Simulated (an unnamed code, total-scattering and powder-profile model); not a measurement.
## BiP: G(r) from the structure

Space group Fm-3m (no. 225), a = 5.8500 Å.

```
site  atom    x  y  z
  4b    Bi  1/2  0  0
  4a     P    0  0  0
```

A made-up structure: cell and coordinates come from a PBE relaxation of a made-up starting structure.

G(r) = 4πr[ρ(r) − ρ₀] is calculated in real space: each pair gives a Gaussian of variance (Ui + Uj)(1 − δ₂/r² + Qbroad²r²) and weight bi bj/⟨b⟩², damped by exp(−(Qdamp r)²/2) and cut at Qmax. Settings: X-ray weights (bi = Z), Uiso Bi 0.0023, P 0.0041 Å², Qmax 25 Å⁻¹, Qdamp 0.06 Å⁻¹, Qbroad 0 Å⁻¹, δ₂ 0 Å², r up to 10.0 Å.

Q: Where are the maxima of G(r), and which pairs make the first ones?

| maximum (Å) | G (Å⁻²) | heaviest pairs near it |
| --- | --- | --- |
| 2.91 | 3.2 | Bi–P 2.925 Å, 6 per Bi on average |
| 4.14 | 20.1 | Bi–Bi 4.137 Å, 12 per Bi on average |

Weights bi bj/⟨b⟩² an atom pair: Bi–Bi 2.87, Bi–P 0.52, P–P 0.09.

Maxima of clear prominence from the shortest distance on, r in Å (G in Å⁻²): 2.91 (3.2), 3.30 (-1.1), 3.80 (-0.8), 4.14 (20.1), 5.06 (1.2), 5.85 (4.9), 6.55 (5.2), 7.16 (21.1), 7.50 (-2.6), 7.70 (-2.8), 8.27 (6.3), 8.77 (3.0), 9.25 (13.1), 9.66 (0.2).

r in Å, G in Å⁻²: 0.90 -0.6, 1.00 -0.5, 1.10 -0.3, 1.20 -0.9, 1.30 -0.4, 1.40 -0.8, 1.50 -0.8, 1.60 -0.6, 1.70 -1.2, 1.80 -0.6, 1.90 -1.1, 2.00 -1.1, 2.10 -0.8, 2.20 -1.5, 2.30 -0.8, 2.40 -1.3, 2.50 -1.4, 2.60 -0.9, 2.70 -1.8, 2.80 0.7, 2.90 3.2, 3.00 1.9, 3.10 -0.8, 3.20 -2.1, 3.30 -1.1, 3.40 -2.0, 3.50 -1.7, 3.60 -1.3, 3.70 -2.6, 3.80 -0.8, 3.90 -2.8, 4.00 2.2, 4.10 18.3, 4.20 14.3, 4.30 -0.9, 4.40 -2.4, 4.50 -1.7, 4.60 -2.7, 4.70 -1.9, 4.80 -2.5, 4.90 -1.9, 5.00 0.6, 5.10 0.9, 5.20 -1.4, 5.30 -2.5, 5.40 -2.6, 5.50 -2.5, 5.60 -2.8, 5.70 -1.8, 5.80 3.5, 5.90 3.7, 6.00 -2.2, 6.10 -2.9, 6.20 -2.6, 6.30 -3.3, 6.40 -0.6, 6.50 4.1, 6.60 4.2, 6.70 -2.3, 6.80 -3.0, 6.90 -2.9, 7.00 -2.4, 7.10 14.6, 7.20 18.9, 7.30 1.1, 7.40 -4.0, 7.50 -2.6, 7.60 -4.2, 7.70 -2.8, 7.80 -4.0, 7.90 -3.3, 8.00 -3.4, 8.10 -3.8, 8.20 3.6, 8.30 5.5, 8.40 -0.9, 8.50 -4.3, 8.60 -2.9, 8.70 1.4, 8.80 2.8, 8.90 -0.7, 9.00 -4.7, 9.10 -1.4, 9.20 10.4, 9.30 10.7, 9.40 -1.9, 9.50 -4.7, 9.60 -0.4, 9.70 0.1, 9.80 -0.8, 9.90 -4.2, 10.00 -3.5

The run (unnamed code, cell relaxation, PBE, BiP, 2 atoms, k-mesh 8×8×8, cutoff 420 eV) took 1.2 s on 4 threads of Intel Xeon Platinum 8488C (Sapphire Rapids), shared host.

[Logs are printed without paths, hosts, clocks, repeated set-up lines and the standing remarks that a program may print on its own settings, such as how far it seeks lower states.]

[A formula made up here can match a known compound.]
